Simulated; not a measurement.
**Stack of 1T-TaS2 under 1T-ZnBr2, unshifted in a perpendicular field**

What dipole does a perpendicular field induce in the stack of 1T-TaS2 under 1T-ZnBr2, unshifted? A positive field points along +c.

Program: an electronic-structure code. Level of theory: plane-wave DFT, PBEsol-D3(BJ), built-in PAW, in the first sound run; inputs show where later runs differ. Results are calculated unless marked as measured.

### Step 1. The structure

The cell holds 6 atoms: 2 S, 1 Ta, 2 Br and 1 Zn. Its edges and angles: a = 3.327 Å, b = 3.327 Å, c = 49.815 Å, α = 90.0°, β = 90.0°, γ = 120.0°. Regions: layer 1: 1T-TaS2, 3 atoms (2 S and 1 Ta); layer 2: 1T-ZnBr2, 3 atoms (2 Br and 1 Zn). Vacuum lies along c.

Coordinates:

```cif
data_structure
_symmetry_space_group_name_H-M 'P 1'
_symmetry_Int_Tables_number 1
_cell_length_a 3.3273
_cell_length_b 3.3273
_cell_length_c 49.8146
_cell_angle_alpha 90.000
_cell_angle_beta 90.000
_cell_angle_gamma 120.000
_cell_volume 477.61
loop_
_atom_site_label
_atom_site_type_symbol
_atom_site_fract_x
_atom_site_fract_y
_atom_site_fract_z
_atom_site_occupancy
S1 S 0.66667 0.33333 0.40550 1
Ta2 Ta 0.00000 0.00000 0.44051 1
S3 S 0.33333 0.66667 0.47552 1
Br4 Br 0.66667 0.33333 0.53775 1
Zn5 Zn 0.00000 0.00000 0.56612 1
Br6 Br 0.33333 0.66667 0.59450 1
```

### Step 2. Relaxation

The starting cell is a guess, so the in-plane lattice and the atoms are relaxed first, with the slab cut off from its images along the normal.

Contents of input.yaml:

```yaml
crystal:
  lattice:
    - [3.327297, 0.0, 0.0]
    - [-1.6636485, 2.8815237279, 0.0]
    - [0.0, 0.0, 49.8145930149]
  atoms:
    - { symbol: S, position: [0.6666666667, 0.3333333333, 0.4055036642] }
    - { symbol: Ta, position: [0.0, 0.0, 0.4405130865], spin: 1.0 }
    - { symbol: S, position: [0.3333333333, 0.6666666667, 0.4755225088] }
    - { symbol: Br, position: [0.6666666667, 0.3333333333, 0.5377532691] }
    - { symbol: Zn, position: [0.0, 0.0, 0.5661248025] }
    - { symbol: Br, position: [0.3333333333, 0.6666666667, 0.5944963358] }
  periodic: [true, true, false]
magnetization:
  spin_polarized: true
kpoints:
  mp_grid: { grid: [12, 12, 1] }
hamiltonian:
  xc: pbesol
  dispersion: d3bj
scf:
  occupations: { method: fermi_dirac, width: 0.05 }
  convergence: { dr2_threshold: 1.0e-09 }
relax:
  f_tol: 0.004
  max_steps: 90
  cell: {}
output:
  write_potential: true
  write_density: true
  volumetric_format: npy
```

On the command line:

```sh
$ dft run input.yaml --threads 4 --pin off --max-ram 12288MiB --backend cpu --events-out ev --progress --plain --runs-dir out
```

Numbers of over 12 decimals in the logs are rounded to 6 here.

What it wrote:

```text
Warning: relax.cell: scf.convergence.dr2_threshold = 1e-9 eV is looser than the 1.59182260742e-10 eV advised for a relaxation that steers and ends on the stress (1e-10 eV for each atom of the cell: 6, times the square of relax.cell.stress_2d_tol = 0.05 N/m over 19.4 Å (the atoms' height at the walk's start and 5 Å past either face), 2.575e-2 GPa, over a crystal's default 0.05). What an SCF threshold leaves in a stress goes as its square root, and in the free energy as the threshold itself, and one threshold admits the most on a small cell: [figures from the program's tests cut] Set scf.convergence.dr2_threshold to 1.59182260742e-10 eV or tighter. [rest of the remark cut]
Engine: dft, aarch64-unknown-linux-gnu
Pseudopotentials: kind: paw
Pseudopotential: S, paw, valence charge 6, recommended cutoff 420 eV (normal), S.paw
Pseudopotential: Ta, paw, valence charge 13, recommended cutoff 420 eV (normal), Ta.paw
Pseudopotential: Br, paw, valence charge 7, recommended cutoff 420 eV (normal), Br.paw
Pseudopotential: Zn, paw, valence charge 12, recommended cutoff 420 eV (normal), Zn.paw
Functional definition: PBEsol
  exchange = pbesol_x
  correlation = pbesol_c
Crystal: 6 atoms, lattice volume = 477.607 Å³
Basis set: ecut = 420 eV, 9479 PW (Γ), exchange–correlation on 48×48×720 points (8 copies of the dense FFT grid, shifted against one another)
Bands: 32, of which v1, the nominal top of the filled ones, is band 26 counted from 1 (25 counted from 0)
Symmetry: 6 space group operations
Space group: P3m1 (ITA 156), of the structure as read, at distance tolerance 7.8e-5 Å
Magnetic group: BNS 156.49 (UNI 1279), of the structure as read, at distance tolerance 7.8e-5 Å
k-points: 19 of 144 (time reversal used)
Non-local potential: S, projectors of the file, l = 0: 2, l = 1: 2, l = 2: 2
Non-local potential: Ta, projectors of the file, l = 0: 3, l = 1: 2, l = 2: 2, l = 3: 1
Non-local potential: Br, projectors of the file, l = 0: 2, l = 1: 2, l = 2: 2
Non-local potential: Zn, projectors of the file, l = 0: 2, l = 1: 2, l = 2: 3, l = 3: 1
PAW form: soft (Blöchl's): semilocal exchange-correlation on the pseudo side does not see the compensation charge
PAW frozen core: S, regenerated for the run's functional, and the local potential with it (the file was generated under x = pbe(κ = 0.804, μ = 0.219515), c = pbe(β = 0.066725))
PAW frozen core: Ta, regenerated for the run's functional, and the local potential with it (the file was generated under x = pbe(κ = 0.804, μ = 0.219515), c = pbe(β = 0.066725))
PAW frozen core: Br, regenerated for the run's functional, and the local potential with it (the file was generated under x = pbe(κ = 0.804, μ = 0.219515), c = pbe(β = 0.066725))
PAW frozen core: Zn, regenerated for the run's functional, and the local potential with it (the file was generated under x = pbe(κ = 0.804, μ = 0.219515), c = pbe(β = 0.066725))
PAW one-centre angular grid: S, 110 points (default); XC on 64 Gauss nodes
PAW one-centre angular grid: Ta, 590 points (default); XC on 64 Gauss nodes
PAW one-centre angular grid: Br, 110 points (default); XC on 64 Gauss nodes
PAW one-centre angular grid: Zn, 590 points (default); XC on 64 Gauss nodes
Starting moments: Σ|m| = 1 μB on 1 of 6 sites
Initial wavefunctions: pseudopotential atomic-orbital guess
Functional: x = pbesol(κ = 0.804, μ = 0.123457), c = pbesol(β = 0.046)
SCF iter   1: F=—  HF=-20336.449914 eV  |F-HF|=—  |Δ(HF+E_count)|=         —  Δρ=1.07e-2 (↑1.07e-2 ↓8.83e-3)  dr2=2.77e0  dr2_m=4.48e-2  M=0.438 μB ∫|m|=0.582 μB  β_m=0.30  ethr=3.10e-3  ⟨swp⟩=20.2  Hψ=11150  notcnv=0  defer=2
Mixer restart at iter 1: flushing history
preconditioner: auto → LDOS  [metal: Δε(μ)=0.045 eV  Ē_g=9.243 eV  σ=0.050 eV  W_gap=0.21  n_scr=28 (ndim 8)  ℏωp=11.1 eV  f_vac=0.732  D(μ)=1.68/eV (n_scr^D=12)]
spin=Collinear: LDOS preconditioning applied to the charge; magnetization (m = ρ↑ − ρ↓) channel mixes plain (no charge-response kernel on spin).
SCF iter   2: F=—  HF=-20335.927274 eV  |F-HF|=—  |Δ(HF+E_count)|=   5.23e-1  Δρ=7.24e-3 (↑7.24e-3 ↓5.83e-3)  dr2=9.99e-1  dr2_m=2.65e-2  M=0.382 μB ∫|m|=0.539 μB  β_m=0.50  ethr=3.10e-3  ⟨swp⟩=3.2  Hψ=2227  notcnv=0  defer=36
preconditioner: auto → Resta (q_TF=auto, 1.879 Å⁻¹)  ε∞=2.4  [insulator: Δε(μ)=0.144 eV  Ē_g=9.285 eV  σ=0.050 eV  W_gap=0.58  n_scr=28 (ndim 8)  ℏωp=11.1 eV  f_vac=0.733  D(μ)=1.38/eV (n_scr^D=10)  ε∞_Penn≈2.4  vacuum switching on, ρ_ref=6.3e-3 e/Å³]
spin=Collinear: Resta preconditioning applied to the charge; magnetization (m = ρ↑ − ρ↓) channel mixes plain (no charge-response kernel on spin).
SCF iter   3: F=—  HF=-20335.719061 eV  |F-HF|=—  |Δ(HF+E_count)|=   2.08e-1  Δρ=2.38e-3 (↑1.87e-3 ↓2.38e-3)  dr2=3.26e-1  dr2_m=5.38e-3  M=0.275 μB ∫|m|=0.398 μB  β_m=0.50  ethr=1.96e-3  ⟨swp⟩=4.1  Hψ=3177  notcnv=0  defer=37
SCF iter   4: F=—  HF=-20335.711142 eV  |F-HF|=—  |Δ(HF+E_count)|=   7.92e-3  Δρ=1.66e-3 (↑1.66e-3 ↓1.63e-3)  dr2=1.06e-1  dr2_m=3.95e-3  M=0.248 μB ∫|m|=0.360 μB  β_m=0.53  ethr=6.39e-4  ⟨swp⟩=3.7  Hψ=2191  notcnv=0  defer=38
SCF iter   5: F=—  HF=-20335.737593 eV  |F-HF|=—  |Δ(HF+E_count)|=         —  Δρ=1.89e-3 (↑1.89e-3 ↓1.51e-3)  dr2=1.01e-1  dr2_m=8.64e-3  M=0.120 μB ∫|m|=0.182 μB  β_m=0.53  ethr=2.09e-4  ⟨swp⟩=4.0  Hψ=2634  notcnv=0  defer=38
SCF iter   6: F=—  HF=-20335.731110 eV  |F-HF|=—  |Δ(HF+E_count)|=   6.48e-3  Δρ=8.56e-4 (↑8.56e-4 ↓8.24e-4)  dr2=3.08e-2  dr2_m=2.25e-3  M=0.080 μB ∫|m|=0.122 μB  β_m=0.48  ethr=1.97e-4  ⟨swp⟩=3.9  Hψ=2088  notcnv=0  defer=38
SCF iter   7: F=—  HF=-20335.728830 eV  |F-HF|=—  |Δ(HF+E_count)|=   2.28e-3  Δρ=6.07e-4 (↑6.07e-4 ↓4.73e-4)  dr2=1.55e-3  dr2_m=1.22e-3  M=0.064 μB ∫|m|=0.096 μB  β_m=0.64  ethr=6.04e-5  ⟨swp⟩=2.5  Hψ=2196  notcnv=0  defer=38
SCF iter   8: F=—  HF=-20335.729591 eV  |F-HF|=—  |Δ(HF+E_count)|=   7.61e-4  Δρ=3.40e-4 (↑2.98e-4 ↓3.40e-4)  dr2=8.41e-4  dr2_m=3.76e-4  M=0.037 μB ∫|m|=0.054 μB  β_m=0.57  ethr=3.03e-6  ⟨swp⟩=3.3  Hψ=2837  notcnv=0  defer=38
SCF iter   9: F=—  HF=-20335.729634 eV  |F-HF|=—  |Δ(HF+E_count)|=   4.26e-5  Δρ=1.43e-4 (↑1.43e-4 ↓1.33e-4)  dr2=3.85e-5  dr2_m=7.88e-5  M=0.019 μB ∫|m|=0.027 μB  β_m=0.58  ethr=1.65e-6  ⟨swp⟩=2.9  Hψ=2354  notcnv=0  defer=38
SCF iter  10: F=—  HF=-20335.729697 eV  |F-HF|=—  |Δ(HF+E_count)|=   6.34e-5  Δρ=6.02e-5 (↑4.98e-5 ↓6.02e-5)  dr2=3.47e-5  dr2_m=8.73e-6  M=0.007 μB ∫|m|=0.009 μB  β_m=0.67  ethr=7.55e-8  ⟨swp⟩=3.5  Hψ=3116  notcnv=0  defer=38
[...]
preconditioner: auto → LDOS  [metal: Δε(μ)=0.107 eV  Ē_g=9.557 eV  σ=0.050 eV  W_gap=0.46  n_scr=28 (ndim 8)  ℏωp=10.7 eV  f_vac=0.746  D(μ)=1.64/eV (n_scr^D=12)]
spin=Collinear: LDOS preconditioning applied to the charge; magnetization (m = ρ↑ − ρ↓) channel mixes plain (no charge-response kernel on spin).
SCF iter   2: F=—  HF=-20336.989291 eV  |F-HF|=—  |Δ(HF+E_count)|=   3.08e-3  Δρ=4.20e-5 (↑4.20e-5 ↓4.20e-5)  dr2=5.17e-6  dr2_m=7.04e-12  M=0.000 μB ∫|m|=0.000 μB  β_m=0.52  ethr=1.34e-8  ⟨swp⟩=3.6  Hψ=3086  notcnv=0
SCF iter   3: F=—  HF=-20336.989822 eV  |F-HF|=—  |Δ(HF+E_count)|=   5.31e-4  Δρ=1.89e-5 (↑1.89e-5 ↓1.89e-5)  dr2=1.14e-6  dr2_m=3.18e-12  M=0.000 μB ∫|m|=0.000 μB  β_m=0.46  ethr=1.01e-8  ⟨swp⟩=2.4  Hψ=2108  notcnv=0
SCF iter   4: F=—  HF=-20336.990073 eV  |F-HF|=—  |Δ(HF+E_count)|=   2.51e-4  Δρ=3.80e-6 (↑3.80e-6 ↓3.80e-6)  dr2=1.66e-7  dr2_m=1.21e-12  M=0.000 μB ∫|m|=0.000 μB  β_m=0.40  ethr=2.23e-9  ⟨swp⟩=3.0  Hψ=2566  notcnv=0
SCF iter   5: F=—  HF=-20336.990089 eV  |F-HF|=—  |Δ(HF+E_count)|=   1.54e-5  Δρ=1.97e-6 (↑1.97e-6 ↓1.97e-6)  dr2=1.99e-8  dr2_m=8.07e-13  M=0.000 μB ∫|m|=0.000 μB  β_m=0.40  ethr=3.25e-10  ⟨swp⟩=3.3  Hψ=2268  notcnv=0
SCF iter   6: F=—  HF=-20336.990119 eV  |F-HF|=—  |Δ(HF+E_count)|=   3.02e-5  Δρ=1.05e-6 (↑1.05e-6 ↓1.05e-6)  dr2=4.02e-9  dr2_m=5.66e-13  M=0.000 μB ∫|m|=0.000 μB  β_m=0.41  ethr=3.90e-11  ⟨swp⟩=4.2  Hψ=3238  notcnv=0
iter 7 met the thresholds in force, and the SCF goes on: an eigenvalue changes by 1.38 meV, over its tolerance of 0.05 meV (output.eigenvalues, Limitations)
SCF iter   7: F=-20336.990123 eV  HF=-20336.990122 eV  |F-HF|=1.03e-6  |Δ(HF+E_count)|=   3.47e-6  Δρ=3.68e-7 (↑3.68e-7 ↓3.67e-7)  dr2=3.32e-10  dr2_m=1.50e-13  M=0.000 μB ∫|m|=0.000 μB  β_m=0.50  ethr=1.96e-12  ⟨swp⟩=16.3  Hψ=11691  notcnv=0
iter 8 met the thresholds in force, and the SCF goes on: an eigenvalue changes by 0.37 meV, over its tolerance of 0.05 meV (output.eigenvalues, Limitations)
SCF iter   8: F=-20336.990123 eV  HF=-20336.990123 eV  |F-HF|=6.90e-8  |Δ(HF+E_count)|=   9.58e-7  Δρ=5.92e-8 (↑5.92e-8 ↓5.85e-8)  dr2=1.83e-11  dr2_m=4.81e-14  M=0.000 μB ∫|m|=0.000 μB  β_m=1.00  ethr=1.00e-12  ⟨swp⟩=9.8  Hψ=8720  notcnv=0
Mixer restart at iter 8: flushing history
SCF iter   9: F=-20336.990123 eV  HF=-20336.990123 eV  |F-HF|=1.46e-10  |Δ(HF+E_count)|=   6.92e-8  Δρ=1.08e-8 (↑1.06e-8 ↓1.08e-8)  dr2=2.02e-11  dr2_m=8.62e-15  M=0.000 μB ∫|m|=0.000 μB  ethr=1.00e-12  ⟨swp⟩=8.2  Hψ=7653  notcnv=0
the starting moments were not kept: the SCF closed with an absolute magnetisation of 3.5e-7 μB, where they sum to 1 μB in size (1 site). That is at most 0.1 of that sum. Measured as dr2_m measures the in/out step, that magnetisation stands 1.6e-14 eV from none, at or under the dr2_threshold of 1.0e-9 eV: it is no larger than a step whose dr2_m would equal this threshold.
SCF 9 converged in 9 iterations: F = -20336.990123 eV  dr2 = 2.02e-11
relax step   9: F+E_penalty+E_count = -20336.99012321 eV  Δ(F+E_penalty+E_count) = -2.608e-3 eV  max|allowed force component| = 1.336e-3 eV/Å  Δτ_max = 0.0000 Å  P = +0.000 N/m  Ω = 513.157 Å³  fix = [c, alpha, beta]  reactions: c +0.000 N/m  stress off target by 3.82e-4 N/m on what of the cell is left free  SCF on the basis re-selected at this cell (its energy is not comparable with the rows above)  (9 SCF iters)
basis re-selected at this cell: Δ(F+E_penalty+E_count) = -2.608e-3 eV, ΔP = +0.003 N/m vs the last step (what re-selecting the basis moved, of the pressure what is left beyond the Pulay correction that the steps carried, after the strain that the cell walked since its last selection, with what the two solves' SCF thresholds leave and, on support functions, any second-order correction that the steps lacked; it is no m [...]
WARN: The output density's exchange-correlation potential varies sharply where the density is thin. Do not read a vacuum level from v_tot or v_xc, or from such a field of the output density. On a cell that repeats whose density bears no net charge and no dipole along the vacuum's axis use v_es (v_loc + v_h of the components); under efield.dipole_correction with no amplitude use v_es + v_field, which holds any externa [...]
SCF converged after 9 iterations
an eigenvalue changed by more than its tolerance at an iteration that met the thresholds in force, so the SCF went on 2 times, its first undamped step at iteration 8: the last check found none over its tolerance
Magnetization: 0.0000 μB (25.5000 up, 25.5000 down)
Absolute magnetization: 0.0000 μB (∫|ρ↑−ρ↓|, with the PAW one-centre terms)
Spin contamination: 0.0000 ħ² per cell (⟨S²⟩ above its minimum at these occupations)
Per-site moments (μB) at R_I (Å): [(-2.006222677250223e-8, 1.022596), (1.6050128440865257e-7, 1.020686), (-1.2616973504636238e-8, 1.020686), (-6.503274042923788e-10, 1.043142), (-2.1279537054236608e-10, 1.043142), (9.194528736463939e-10, 1.044817)]
Free energy (F): -20336.990123 eV
Harris-Foulkes:  -20336.990123 eV  (|F-HF|=1.46e-10)
Internal energy: -20336.976869 eV  (E = F + TS)
E sigma→0 (E₀):  -20336.983496 eV
Entropy (-TS):   -0.013254 eV (-2.209 meV/atom)
Fermi energy:    -5.015253 eV
--- Per-component energies (eV) ---
  E_band       = -890.412417
  E_kinetic    = 979.470862
  E_local      = -204957.911275  (includes V_loc(G=0)·N_el)
  E_nonlocal   = 835.032502
  E_hartree    = 101721.393254
  E_xc         = -1068.293058
  E_vxc        = -639.266262  (∫ρ·V_xc dr)
  E_paw        = -15641.020011  (= ΣΔE_a)
  E_vpaw       = -550.524937  (= ΣTr[D̂ρ^β])
  E_aug_tail   = -0.000258  (compensation charges beyond the density's cutoff)
  E_ewald      = 97794.575364
  E_disp       = -1.543690  (pairwise vdW)
  E_core_change = 1.319441  (= ΣΔE_core)
  E_smearing   = -0.013254  (= −TS)
  E_closure    = -0.000000  (closes the sum)
  Σ components = -20336.990123   (vs F -20336.990123, Δ=0.00e0)
--- Forces (eV/Å), atoms counted from 1 ---
  atom   1  S     -0.00000000    -0.00000000     0.00000141
  atom   2  Ta    -0.00000000    -0.00000000    -0.00004439
  atom   3  S      0.00000000     0.00000000    -0.00060523
  atom   4  Br     0.00000000    -0.00000000     0.00133624
  atom   5  Zn     0.00000000    -0.00000000     0.00039851
  atom   6  Br     0.00000000     0.00000000    -0.00108608
  max |Σ_I F_I| component: 4.62e-7 eV/Å
--- 2D stress c σ (N/m, compression-positive) ---
        0.000382      -0.000000      -0.000000
       -0.000000       0.000382       0.000000
       -0.000000       0.000000       0.000000
  P = ½ c Tr σ = 0.0004 N/m
--- Band table (eV; the first three rows and the last of 38) ---
  k-point 0 ↑: bands = [... 22 lower, -6.3383, -6.0359, -6.0359, -5.0991, -5.0991, -4.3534, -2.3267, -1.0392, ... 2 higher]
  k-point 1 ↑: bands = [... 22 lower, -6.6564, -6.4464, -6.3286, -4.9812, -4.6889, -4.1135, -2.0746, -1.3772, ... 2 higher]
  k-point 2 ↑: bands = [... 22 lower, -6.9237, -6.7168, -6.4555, -5.1555, -4.0863, -3.6591, -1.9737, -1.4229, ... 2 higher]
  k-point 18 ↓: bands = [... 22 lower, -8.4070, -7.7781, -7.6321, -4.0976, -3.4168, -3.3862, -2.5594, -0.9309, ... 2 higher]
  the weakly bound empty levels are not read free of the cell's end (no_gap_told)
--- Relaxed structure (8 steps of the walk, 8 accepted, 1 SCFs on fresh bases) ---
  F+E_penalty+E_count = -20336.99012321 eV   max|allowed force component| = 1.336e-3 eV/Å   (the final SCF, on the basis selected at the relaxed cell)
  cell:  # Å, volume = 513.1567 Å³
    - [3.448906, 0.0, 0]
    - [-1.724453, 2.986841, 0]
    - [0, 0, 49.8145930149]
  atoms:
    - { symbol: S, position: [0.666667, 0.333333, 0.414904] }
    - { symbol: Ta, position: [7.743480245631807e-18, 0, 0.444548] }
    - { symbol: S, position: [0.333333, 0.666667, 0.474035] }
    - { symbol: Br, position: [0.666667, 0.333333, 0.530805] }
    - { symbol: Zn, position: [-7.727969712201498e-18, 0, 0.562098] }
    - { symbol: Br, position: [0.333333, 0.666667, 0.593523] }
```

Wall time 3.6 min (4 threads of Arm Neoverse V1, shared host); peak memory 1.2 GiB.

Relaxation path:

```
step  energy less that of the first step (eV)  largest force component (eV/Å)  volume (Å³)
   1                                   0.0000                          2.7907       477.61
   2                                  -1.0237                          0.9748       482.74
   3                                  -1.2351                          0.3528       506.01
   4                                  -1.2412                          0.2445       510.57
   5                                  -1.2527                          0.1200       511.23
   6                                  -1.2576                          0.0106       513.17
   7                                  -1.2578                          0.0040       513.30
   8                                  -1.2578                          0.0004       513.16
  9*                                  -1.2604                          0.0013       513.16
```

Relaxation steps marked * repeat the geometry before them on a plane-wave basis chosen anew for their cell, so energy and pressure can jump there.

The run keeps the 6 symmetry operations that it works with, so distortions that break them were not tested.

```
cell as run  before  after  change
      a (Å)   3.327  3.449  +3.7 %
      b (Å)   3.327  3.449  +3.7 %
```

The atoms that moved most (Å, along periodic axes as changes of fractional coordinates times the final cell, across vacuum about the mean position):

```
atom     dx     dy      dz  length
  S1  0.000  0.000   0.468   0.468
 Br4  0.000  0.000  -0.346   0.346
 Ta2  0.000  0.000   0.201   0.201
 Zn5  0.000  0.000  -0.201   0.201
  S3  0.000  0.000  -0.074   0.074
 Br6  0.000  0.000  -0.048   0.048
```

The relaxed structure:

```xyz
6
Lattice="3.4489 0.0000 0.0000 -1.7245 2.9868 0.0000 0.0000 0.0000 49.8146" Properties=species:S:1:pos:R:3
S     1.7245    0.9956   20.6683
Ta    0.0000    0.0000   22.1450
S     0.0000    1.9912   23.6138
Br    1.7245    0.9956   26.4419
Zn    0.0000    0.0000   28.0007
Br    0.0000    1.9912   29.5661
```

This step gave:

| Item | Value |
| --- | --- |
| energy at zero smearing | -20336.9835 eV |

The lattice constant a goes from 3.327 to 3.449 Å.

[end of part 1 of 4]

[Logs are printed without paths, hosts, clocks, repeated set-up lines and the standing remarks that a program may print on its own settings, such as how far it seeks lower states.]

[Hosts, paths, dates, database ids (printed as entryN), source tags and the programs' standing remarks are cut or masked in the printed files.]

[Maps of the electrostatic potential energy from the program leave out the sawtooth potential of an applied field or a dipole correction, so their vacuum need not be flat; planar profiles and work functions include it.]
